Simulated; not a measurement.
# Phonons of CdOs in the Bh ordering

Question: is the lattice of CdOs in the Bh ordering stable, and if so, what are its coupling constant and resistivity?

Program: an electronic-structure code. Level of theory: DFT PBE, scalar-relativistic, plane waves, PAW. Results are calculated unless marked as measured.

The structure was built from a prototype and need not be the compound's stable phase.

## 1. The structure

Symmetry: P-6m2, No. 187, hexagonal system. The conventional cell has a = 2.933 Å, b = 2.933 Å, c = 4.789 Å, α = 90.00°, β = 90.00°, γ = 120.00°. Nearest to Cd lie 6 Cd at 2.93 Å and 6 Os at 2.93 Å. Nearest to Os lie 6 Os at 2.93 Å and 6 Cd at 2.93 Å. Farther neighbours are not listed.

## 2. Rough relaxation

Large forces or a large pressure at the start call for a first relaxation with loose thresholds.

File input.yaml:

```yaml
crystal:
  lattice:
    - [2.93284, 0.0, 0.0]
    - [-1.46642, 2.53992, 0.0]
    - [0.0, 0.0, 4.78934]
  atoms:
    - { symbol: Cd, position: [0.33333333, 0.66666667, 0.25] }
    - { symbol: Os, position: [0.66666667, 0.33333333, 0.75] }
kpoints:
  mp_grid: { grid: [9, 9, 4] }
hamiltonian:
  xc: pbe
scf:
  occupations: { method: gaussian, width: 0.1 }
output:
  forces: true
  stress: true
  eigenvalues: true
relax:
  adjacent_minimum: "off"
  f_tol: 0.05
  max_steps: 80
  cell: { stress_tol: 0.5 }
```

Run with:

```console
$ dft run input.yaml --threads 4 --pin off --max-ram 8192MiB --backend cpu --events-out ev --progress --plain --runs-dir out
```

Numbers of over 12 decimals in the logs are rounded to 6 here.

The log of the run:

```text
The last accepted step is kept in <dir> (removed where the run ends without a failure and the disk answers)
Engine: dft, x86_64-unknown-linux-gnu
Pseudopotentials: kind: paw
Pseudopotential: Cd, paw, valence charge 20, recommended cutoff 420 eV (normal), Cd.paw
Pseudopotential: Os, paw, valence charge 16, recommended cutoff 420 eV (normal), Os.paw
Functional definition: PBE
  parameter kappa = 0.804
  parameter beta = 0.066725
  exchange = pbe_x(kappa = kappa, mu = beta*pi^2/3)
  correlation = pbe_c(beta = beta)
Crystal: 2 atoms, lattice volume = 35.677 Å³
Basis set: ecut = 420 eV, 701 PW (Γ), exchange–correlation on 40×40×72 points (8 copies of the dense FFT grid, shifted against one another)
Bands: 22, of which v1, the nominal top of the filled ones, is band 18 counted from 1 (17 counted from 0)
Symmetry: 12 space group operations
Space group: P-6m2 (ITA 187), of the structure as read, at distance tolerance 3.3e-5 Å
k-points: 36 of 324 (time reversal used)
Non-local potential: Cd, projectors of the file, l = 0: 3, l = 1: 2, l = 2: 2, l = 3: 1
Non-local potential: Os, projectors of the file, l = 0: 3, l = 1: 2, l = 2: 2, l = 3: 1
PAW form: soft (Blöchl's): semilocal exchange-correlation on the pseudo side does not see the compensation charge
PAW one-centre angular grid: Cd, 590 points (default); XC on 64 Gauss nodes
PAW one-centre angular grid: Os, 590 points (default); XC on 64 Gauss nodes
Initial density: superposition of atomic densities (neutral atoms: chi_scale 0, normalization atom), corrected by the library's trained network
Initial wavefunctions: pseudopotential atomic-orbital guess
Functional: x = pbe(κ = 0.804, μ = 0.219515), c = pbe(β = 0.066725)
SCF iter   1: F=—  HF=-19637.575515 eV  |F-HF|=—  |Δ(HF+E_count)|=         —  Δρ=4.22e-3  dr2=2.35e-3  ethr=1.77e-3  ⟨swp⟩=5.1  Hψ=3005  notcnv=0
preconditioner: auto → Kerker (q_TF=auto, 2.732 Å⁻¹)  [metal: Δε(μ)=0.101 eV  Ē_g=9.941 eV  σ=0.100 eV  W_gap=0.44  n_scr=10 (ndim 8)  ℏωp=27.8 eV  f_vac=0.000  D(μ)=1.99/eV (n_scr^D=22)]
SCF iter   2: F=—  HF=-19637.576606 eV  |F-HF|=—  |Δ(HF+E_count)|=   1.09e-3  Δρ=2.44e-3  dr2=8.21e-4  ethr=6.53e-6  ⟨swp⟩=2.0  Hψ=1237  notcnv=0
SCF iter   3: F=—  HF=-19637.576920 eV  |F-HF|=—  |Δ(HF+E_count)|=   3.15e-4  Δρ=2.79e-4  dr2=3.47e-5  ethr=2.28e-6  ⟨swp⟩=2.0  Hψ=874  notcnv=0
SCF iter   4: F=—  HF=-19637.576925 eV  |F-HF|=—  |Δ(HF+E_count)|=   4.66e-6  Δρ=1.06e-4  dr2=4.77e-6  ethr=9.64e-8  ⟨swp⟩=1.5  Hψ=827  notcnv=0
SCF iter   5: F=—  HF=-19637.576925 eV  |F-HF|=—  |Δ(HF+E_count)|=   3.98e-7  Δρ=2.48e-5  dr2=3.00e-7  ethr=1.33e-8  ⟨swp⟩=2.1  Hψ=1088  notcnv=0
SCF iter   6: F=-19637.576925 eV  HF=-19637.576925 eV  |F-HF|=9.91e-9  |Δ(HF+E_count)|=   3.25e-8  Δρ=9.70e-6  dr2=2.01e-8  ethr=2.78e-10  ⟨swp⟩=4.9  Hψ=2993  notcnv=0
SCF 1 converged in 6 iterations: F = -19637.576925 eV  dr2 = 2.01e-8
  greatest PAW one-centre occupation: 1.000 electrons in one spin orbital (limit 2), on the Cd atom at site 0 (counted from 0), in its partial waves of l = 0
relax step   1: F+E_penalty+E_count = -19637.57692459 eV  Δ(F+E_penalty+E_count) = +0.000e0 eV  max|allowed force component| = 4.163e-17 eV/Å  Δτ_max = 0.0000 Å  P = -11.114 GPa  Ω = 35.677 Å³  (6 SCF iters, dr2 threshold 1.00e-7 eV, accepted)
Crystal: 2 atoms, lattice volume = 31.703 Å³
Basis set: ecut = 420 eV, 627 PW (Γ), exchange–correlation on 40×40×72 points (8 copies of the dense FFT grid, shifted against one another)
Initial density: handed on by an earlier stage of this run
Initial wavefunctions: those handed on with the density
iter 1 solved again at ethr=3.26e-5 eV; its pass at ethr=3.10e-3 eV (dr2=1.17e-2 eV) is discarded
SCF iter   1: F=—  HF=-19637.648522 eV  |F-HF|=—  |Δ(HF+E_count)|=         —  Δρ=6.37e-3  dr2=1.21e-2  ethr=3.26e-5  ⟨swp⟩=1.9  Hψ=4110  notcnv=0
preconditioner: auto → none  [insulator: Δε(μ)=0.104 eV  Ē_g=10.846 eV  σ=0.100 eV  W_gap=0.50  n_scr=10 (ndim 8)  ℏωp=29.5 eV  f_vac=0.000  D(μ)=1.45/eV (n_scr^D=10)  ε∞_Penn≈8.4]
SCF iter   2: F=—  HF=-19637.644547 eV  |F-HF|=—  |Δ(HF+E_count)|=   3.98e-3  Δρ=2.12e-3  dr2=7.95e-4  ethr=3.26e-5  ⟨swp⟩=2.0  Hψ=1140  notcnv=0
SCF iter   3: F=—  HF=-19637.644344 eV  |F-HF|=—  |Δ(HF+E_count)|=   2.02e-4  Δρ=7.52e-4  dr2=8.91e-5  ethr=2.21e-6  ⟨swp⟩=2.5  Hψ=1366  notcnv=0
SCF iter   4: F=—  HF=-19637.644338 eV  |F-HF|=—  |Δ(HF+E_count)|=   6.79e-6  Δρ=1.44e-4  dr2=3.33e-6  ethr=2.47e-7  ⟨swp⟩=2.0  Hψ=962  notcnv=0
iter 5 did not close the SCF: its close was put off for the readings that it lacked (scf_convergence_deferred on its scf_iter line)
SCF iter   5: F=-19637.644338 eV  HF=-19637.644338 eV  |F-HF|=2.18e-8  |Δ(HF+E_count)|=   6.48e-9  Δρ=2.72e-5  dr2=5.94e-8  ethr=9.26e-9  ⟨swp⟩=2.1  Hψ=1232  notcnv=0
SCF iter   6: F=-19637.644338 eV  HF=-19637.644338 eV  |F-HF|=7.46e-10  |Δ(HF+E_count)|=   3.26e-8  Δρ=4.79e-6  dr2=1.73e-9  ethr=1.65e-10  ⟨swp⟩=1.8  Hψ=2467  notcnv=0
SCF 2 converged in 6 iterations: F = -19637.644338 eV  dr2 = 1.73e-9
relax step   2: F+E_penalty+E_count = -19637.64433773 eV  Δ(F+E_penalty+E_count) = -6.741e-2 eV  max|allowed force component| = 1.295e-16 eV/Å  Δτ_max = 0.0000 Å  P = +10.471 GPa  Ω = 31.703 Å³  energy of the carried Pulay correction = +1.754e-3 eV  (6 SCF iters, dr2 threshold 2.00e-7 eV, accepted)
Crystal: 2 atoms, lattice volume = 33.475 Å³
Basis set: ecut = 420 eV, 651 PW (Γ), exchange–correlation on 40×40×72 points (8 copies of the dense FFT grid, shifted against one another)
iter 1 solved again at ethr=9.25e-6 eV; its pass at ethr=3.10e-3 eV (dr2=3.33e-3 eV) is discarded
SCF iter   1: F=—  HF=-19637.692408 eV  |F-HF|=—  |Δ(HF+E_count)|=         —  Δρ=2.76e-3  dr2=3.45e-3  ethr=9.25e-6  ⟨swp⟩=1.0  Hψ=4061  notcnv=0
preconditioner: auto → Kerker (q_TF=auto, 2.762 Å⁻¹)  [metal: Δε(μ)=0.082 eV  Ē_g=10.468 eV  σ=0.100 eV  W_gap=0.39  n_scr=10 (ndim 8)  ℏωp=28.7 eV  f_vac=0.000  D(μ)=1.73/eV (n_scr^D=22)]
SCF iter   2: F=—  HF=-19637.691739 eV  |F-HF|=—  |Δ(HF+E_count)|=   6.68e-4  Δρ=1.41e-3  dr2=1.17e-3  ethr=9.25e-6  ⟨swp⟩=1.4  Hψ=836  notcnv=0
SCF iter   3: F=—  HF=-19637.691421 eV  |F-HF|=—  |Δ(HF+E_count)|=   3.18e-4  Δρ=4.06e-4  dr2=1.48e-4  ethr=3.26e-6  ⟨swp⟩=2.0  Hψ=1101  notcnv=0
SCF iter   4: F=—  HF=-19637.691388 eV  |F-HF|=—  |Δ(HF+E_count)|=   3.31e-5  Δρ=1.21e-4  dr2=5.57e-6  ethr=4.11e-7  ⟨swp⟩=2.2  Hψ=1021  notcnv=0
SCF iter   5: F=—  HF=-19637.691386 eV  |F-HF|=—  |Δ(HF+E_count)|=   1.74e-6  Δρ=3.08e-5  dr2=6.11e-7  ethr=1.55e-8  ⟨swp⟩=2.0  Hψ=1151  notcnv=0
SCF iter   6: F=-19637.691386 eV  HF=-19637.691386 eV  |F-HF|=1.69e-8  |Δ(HF+E_count)|=   8.38e-8  Δρ=1.14e-5  dr2=3.88e-8  ethr=5.56e-10  ⟨swp⟩=5.0  Hψ=2875  notcnv=0
SCF 3 converged in 6 iterations: F = -19637.691386 eV  dr2 = 3.88e-8
relax step   3: F+E_penalty+E_count = -19637.69138636 eV  Δ(F+E_penalty+E_count) = -4.705e-2 eV  max|allowed force component| = 1.342e-16 eV/Å  Δτ_max = 0.0000 Å  P = -1.118 GPa  Ω = 33.475 Å³  energy of the carried Pulay correction = +9.546e-4 eV  (6 SCF iters, dr2 threshold 2.00e-7 eV, accepted)
[...]
relax step   4: F+E_penalty+E_count = -19637.69359122 eV  Δ(F+E_penalty+E_count) = -2.205e-3 eV  max|allowed force component| = 9.252e-18 eV/Å  Δτ_max = 0.0000 Å  P = -0.087 GPa  Ω = 33.305 Å³  energy of the carried Pulay correction = +1.033e-3 eV  (4 SCF iters, dr2 threshold 2.00e-7 eV, accepted)
Initial wavefunctions: pseudopotential atomic-orbital guess (no wavefunctions were taken with the density)
iter 1 solved again at ethr=8.92e-9 eV; its pass at ethr=3.10e-3 eV (dr2=3.21e-6 eV) is discarded
SCF iter   1: F=—  HF=-19637.692395 eV  |F-HF|=—  |Δ(HF+E_count)|=         —  Δρ=2.27e-4  dr2=2.73e-6  ethr=8.92e-9  ⟨swp⟩=3.0  Hψ=5156  notcnv=0
preconditioner: auto → Kerker (q_TF=auto, 2.764 Å⁻¹)  [metal: Δε(μ)=0.089 eV  Ē_g=10.495 eV  σ=0.100 eV  W_gap=0.41  n_scr=10 (ndim 8)  ℏωp=28.8 eV  f_vac=0.000  D(μ)=1.71/eV (n_scr^D=22)]
SCF iter   2: F=—  HF=-19637.692398 eV  |F-HF|=—  |Δ(HF+E_count)|=   2.82e-6  Δρ=1.15e-4  dr2=7.86e-7  ethr=7.59e-9  ⟨swp⟩=2.0  Hψ=1163  notcnv=0
SCF iter   3: F=—  HF=-19637.692398 eV  |F-HF|=—  |Δ(HF+E_count)|=   3.57e-7  Δρ=2.42e-5  dr2=5.36e-8  ethr=2.18e-9  ⟨swp⟩=2.4  Hψ=1312  notcnv=0
SCF iter   4: F=—  HF=-19637.692398 eV  |F-HF|=—  |Δ(HF+E_count)|=   1.14e-8  Δρ=2.63e-6  dr2=3.13e-9  ethr=1.49e-10  ⟨swp⟩=2.1  Hψ=1098  notcnv=0
SCF iter   5: F=-19637.692398 eV  HF=-19637.692398 eV  |F-HF|=1.53e-10  |Δ(HF+E_count)|=  2.66e-10  Δρ=5.83e-7  dr2=2.12e-10  ethr=5.56e-12  ⟨swp⟩=4.0  Hψ=2407  notcnv=0
SCF 5 converged in 5 iterations: F = -19637.692398 eV  dr2 = 2.12e-10
relax step   5: F+E_penalty+E_count = -19637.69239826 eV  Δ(F+E_penalty+E_count) = +1.193e-3 eV  max|allowed force component| = 9.252e-18 eV/Å  Δτ_max = 0.0000 Å  P = -0.071 GPa  Ω = 33.305 Å³  stress off target by 3.48e-1 GPa  SCF on the basis re-selected at this cell (its energy is not comparable with the rows above)  (5 SCF iters)
basis re-selected at this cell: Δ(F+E_penalty+E_count) = +1.193e-3 eV, ΔP = +0.016 GPa vs the last step (what re-selecting the basis moved, of the pressure what is left beyond the Pulay correction that the steps carried, after the strain that the cell walked since its last selection, with what the two solves' SCF thresholds leave and, on support functions, any second-order correction that the steps lacked; it is no m [...]
SCF converged after 5 iterations
Free energy (F): -19637.692398 eV
Harris-Foulkes:  -19637.692398 eV  (|F-HF|=1.53e-10)
Internal energy: -19637.683853 eV  (E = F + TS)
E sigma→0 (E₀):  -19637.688126 eV
Entropy (-TS):   -0.008545 eV (-4.273 meV/atom)
Fermi energy:    20.104046 eV
--- Per-component energies (eV) ---
  E_band       = -425.279400
  E_kinetic    = 1067.104253
  E_local      = -3528.497567  (includes V_loc(G=0)·N_el)
  E_nonlocal   = 29.414622
  E_hartree    = 1629.400970
  E_xc         = -443.771259
  E_vxc        = -506.175388  (∫ρ·V_xc dr)
  E_paw        = -13092.826149  (= ΣΔE_a)
  E_vpaw       = -745.927579  (= ΣTr[D̂ρ^β])
  E_aug_tail   = -0.000043  (compensation charges beyond the density's cutoff)
  E_ewald      = -5298.508680
  E_smearing   = -0.008545  (= −TS)
  E_closure    = 0.000000  (closes the sum)
  Σ components = -19637.692398   (vs F -19637.692398, Δ=0.00e0)
--- Forces (eV/Å), atoms counted from 1 ---
  atom   1  Cd     0.00000000     0.00000000     0.00000000
  atom   2  Os     0.00000000     0.00000000     0.00000000
  max |Σ_I F_I| component: 1.85e-17 eV/Å
--- Stress (GPa, compression-positive) ---
       -0.280879      -0.000000       0.000000
       -0.000000      -0.280879       0.000000
        0.000000       0.000000       0.347576
  P = ⅓ Tr σ = -0.0714 GPa (-0.714 kbar)
--- Band table (eV; the first three rows and the last of 36) ---
  k-point 0: bands = [... 14 lower, 15.3299, 18.4155, 18.5180, 18.5180, 20.8414, 20.8414, 23.6056, 34.1941]
  k-point 1: bands = [... 14 lower, 14.5660, 17.3615, 18.5558, 18.5558, 20.8322, 20.8322, 26.0250, 33.3753]
  k-point 2: bands = [... 14 lower, 12.7665, 16.8861, 18.5960, 18.5960, 20.8200, 20.8200, 29.1759, 31.7855]
  k-point 35: bands = [... 14 lower, 17.3239, 17.5663, 18.0655, 19.7564, 22.1163, 24.7529, 25.7717, 25.8829]
--- Relaxed structure (4 steps of the walk, 4 accepted, 1 SCFs on fresh bases) ---
  F+E_penalty+E_count = -19637.69239826 eV   max|allowed force component| = 9.252e-18 eV/Å   (the final SCF, on the basis selected at the relaxed cell)
  cell:  # Å, volume = 33.3048 Å³
    - [2.830150, 0, 0.0]
    - [-1.415075, 2.450982, 0.0]
    - [0.0, 0.0, 4.801283]
  atoms:
    - { symbol: Cd, position: [0.333333, 0.666667, 0.250000] }
    - { symbol: Os, position: [0.666667, 0.333333, 0.75] }
```

It took 3.5 s on 4 threads of Intel Xeon Platinum 8488C (Sapphire Rapids), shared host; peak memory 0.43 GiB.

Relaxation path:

```tsv
step	energy less that of the first step (eV)	largest force component (eV/Å)	pressure (GPa)	volume (Å³)
1	0.0000	0.0000	-11.11	35.68
2	-0.0674	0.0000	10.47	31.70
3	-0.1145	0.0000	-1.12	33.47
4	-0.1167	0.0000	-0.09	33.30
5*	-0.1155	0.0000	-0.07	33.30
```

Relaxation steps marked * repeat the geometry before them on a plane-wave basis chosen anew for their cell, so energy and pressure can jump there.

The run keeps the 12 symmetry operations that it works with, so distortions that break them were not tested.

```tsv
conventional cell, symmetrised	before	after	change
a (Å)	2.933	2.830	-3.5 %
b (Å)	2.933	2.830	-3.5 %
c (Å)	4.789	4.801	+0.2 %
volume (Å³/atom)	17.84	16.65	-6.6 %
```

The relaxed structure:

```xyz
2
Lattice="2.8302 0.0000 0.0000 -1.4151 2.4510 0.0000 0.0000 0.0000 4.8013" Properties=species:S:1:pos:R:3 pbc="T T T"
Cd    0.0000    1.6340    1.2003
Os    1.4151    0.8170    3.6010
```

Numbers from this step:

| Quantity | Value |
| --- | --- |
| pressure | -0.07139 GPa |
| volume per atom | 16.65 Å³ |
| metallic on mesh | yes |
| gap on the k-mesh | 0 eV |

The largest force is now zero by symmetry and the largest stress component 0.35 GPa.

## 3. Relaxing cell and atoms

Lattice constant and positions set the bands and the force constants, so the cell is relaxed first.

File input.yaml:

```yaml
crystal:
  lattice:
    - [2.8301502663, 0.0, 0.0]
    - [-1.4150751331, 2.4509820271, 0.0]
    - [0.0, 0.0, 4.80128282]
  atoms:
    - { symbol: Cd, position: [0.3333333333, 0.6666666667, 0.25] }
    - { symbol: Os, position: [0.6666666667, 0.3333333333, 0.75] }
kpoints:
  mp_grid: { grid: [12, 12, 6] }
hamiltonian:
  xc: pbe
scf:
  occupations: { method: gaussian, width: 0.1 }
output:
  forces: true
  stress: true
  eigenvalues: true
  write_density: true
  write_potential: true
  elf: true
  volumetric_format: npy
relax:
  adjacent_minimum: "off"
  f_tol: 0.005
  max_steps: 80
  cell: { stress_tol: 0.05 }
```

The log of the run:

```text
[the first part of the log is left out]
  E_hartree    = 1627.686295
  E_xc         = -443.787277
  E_vxc        = -506.194730  (∫ρ·V_xc dr)
  E_paw        = -13092.817399  (= ΣΔE_a)
  E_vpaw       = -745.909432  (= ΣTr[D̂ρ^β])
  E_aug_tail   = -0.000029  (compensation charges beyond the density's cutoff)
  E_ewald      = -5300.683148
  E_smearing   = -0.009276  (= −TS)
  E_closure    = 0.000000  (closes the sum)
  Σ components = -19637.658448   (vs F -19637.658448, Δ=0.00e0)
[...]
--- Stress (GPa, compression-positive) ---
        0.000017      -0.000000       0.000000
       -0.000000       0.000017      -0.000000
        0.000000      -0.000000       0.003319
  P = ⅓ Tr σ = 0.0011 GPa (0.011 kbar)
--- Band table (eV; the first three rows and the last of 76) ---
[...]
--- Relaxed structure (5 steps of the walk, 5 accepted, 1 SCFs on fresh bases) ---
[...]
cell:  # Å, volume = 33.2869 Å³
    - [2.841131, -2.8979465938958722e-11, 0.0]
    - [-1.420566, 2.460492, 0.0]
    - [0.0, 0.0, 4.761676]
  atoms:
    - { symbol: Cd, position: [0.333333, 0.666667, 0.25] }
    - { symbol: Os, position: [0.666667, 0.333333, 0.750000] }
```

Elapsed: 7.2 s, on 4 threads; peak memory 0.46 GiB.

The steps of the relaxation:

```tsv
step	energy less that of the first step (eV)	largest force component (eV/Å)	pressure (GPa)	volume (Å³)
1	0.0000	0.0000	0.05	33.30
2	-0.0012	0.0000	0.17	33.25
3	-0.0022	0.0000	-0.11	33.31
4	-0.0022	0.0000	0.05	33.28
5	-0.0022	0.0000	0.00	33.29
6	-0.0022	0.0000	0.00	33.29
```

The log counts 1 steps on a newly chosen plane-wave basis, not all of them marked here; energy and pressure can jump at such steps.

```tsv
conventional cell, symmetrised	before	after	change
a (Å)	2.830	2.841	+0.4 %
b (Å)	2.830	2.841	+0.4 %
c (Å)	4.801	4.762	-0.8 %
volume (Å³/atom)	16.65	16.64	-0.1 %
```

Final coordinates:

```xyz
2
Lattice="2.8411 0.0000 0.0000 -1.4206 2.4605 0.0000 0.0000 0.0000 4.7617" Properties=species:S:1:pos:R:3 pbc="T T T"
Cd    0.0000    1.6403    1.1904
Os    1.4206    0.8202    3.5713
```

Numbers from this step:

```yaml
pressure: 0.001118 GPa
volume_per_atom: 16.64 Å³
```

Valence density in the ac plane at fractional y = 0.333, with atoms of Os within 0.2 Å of it. It is the smooth field of the valence electrons, not physical close to the nuclei.

Ten even steps from '0' (0.2 e/Å³) to '9' (7.9 e/Å³):
```
000000000000000
000000001222100
000000013555310
000000136898631
000000258999852
000000269999962
000000258999852
000000136898631
000000013555310
000000001222100
000000000000000
000000000000000
000000000000000
000000000000000
000000000000000
000000000000000
011110000000000
011110000000000
011110000000000
000000000000000
000000000000000
000000000000000
000000000000000
000000000000000
```
Columns run along a (2.8 Å), rows up along c (4.8 Å). Atoms in or near the plane, at fractional coordinates: Os at (0.67, 0.75).

Electrostatic potential energy in the ac plane at fractional y = 0.333, with atoms of Os within 0.2 Å of it. With pseudopotentials it is smooth inside the atoms' cores, unlike the true potential.

Values in eV, 23 rows by 15 columns, each cell a mean:
```
 20  21  21  21  21  20  17  14  10   6   5   6  10  14  17
 17  20  21  21  20  17  12   3  -5 -11 -13 -11  -5   3  12
 13  18  21  21  18  13   2 -11 -21 -27 -28 -27 -21 -11   2
  8  17  20  20  17   8  -8 -22 -31 -36 -38 -36 -31 -22  -8
  4  15  19  19  15   4 -14 -27 -37 -38 -38 -38 -37 -27 -13
  3  15  19  19  15   3 -15 -29 -37 -38 -38 -38 -37 -28 -15
  5  16  19  19  16   5 -11 -25 -35 -37 -38 -37 -35 -25 -11
 10  17  20  20  17  10  -3 -17 -27 -32 -34 -32 -27 -17  -3
 15  19  21  21  19  15   7  -4 -14 -19 -21 -19 -14  -4   7
 18  21  21  21  21  18  15   9   2  -3  -5  -3   2   9  15
 20  21  21  21  21  20  18  16  14  11  10  11  14  16  18
 20  20  20  20  20  20  20  19  19  18  18  18  19  19  20
 19  18  18  18  18  19  20  20  20  20  20  20  20  20  20
 16  14  13  13  14  16  18  19  20  21  21  21  20  19  18
 12   8   7   7   8  12  16  18  20  21  21  21  20  18  16
  8   4   2   2   4   8  13  17  19  20  20  20  19  17  13
  6   2   0   0   2   6  12  16  19  20  20  20  19  16  12
  7   3   1   1   3   7  12  16  19  20  20  20  19  16  12
 10   6   4   4   6  10  14  18  19  20  21  20  19  17  14
 14  11   9   9  11  14  17  19  20  21  21  21  20  19  17
 18  16  15  15  16  18  19  20  20  21  21  21  20  20  19
 20  19  19  19  19  20  20  20  20  20  20  20  20  20  20
 20  21  21  21  21  20  20  19  17  17  16  17  17  19  20
```
Columns run along a (2.8 Å; values clipped at the 3rd and 97th percentile), rows up along c (4.8 Å). Atoms in or near the plane, at fractional coordinates: Os at (0.67, 0.75).

ELF in the ac plane at fractional y = 0.333, with atoms of Os within 0.2 Å of it. It is the smooth field of the valence electrons, not physical close to the nuclei.

Ten even steps from '0' (0.17) to '9' (0.69):
```
222222112333211
123321135676531
123321258999852
223322589999985
224422699646996
324423799414997
224422699646996
223322589999985
123321258999852
123321135676531
222222112333211
111111222222222
100001122232221
000000012222210
000000001222100
012210000111000
123321000010000
123321000010000
123321000010000
012210000111000
000000001222100
000000012222210
100001122232221
111111222222222
```
Columns run along a (2.8 Å), rows up along c (4.8 Å). Atoms in or near the plane, at fractional coordinates: Os at (0.67, 0.75).

The largest force is now zero by symmetry and the largest stress component 0.0033 GPa.

[end of part 1 of 2]

[Logs are printed without paths, hosts, clocks, repeated set-up lines and the standing remarks that a program may print on its own settings, such as how far it seeks lower states.]

[Hosts, paths, dates, database ids (printed as entryN), source tags and the programs' standing remarks are cut or masked in the printed files.]
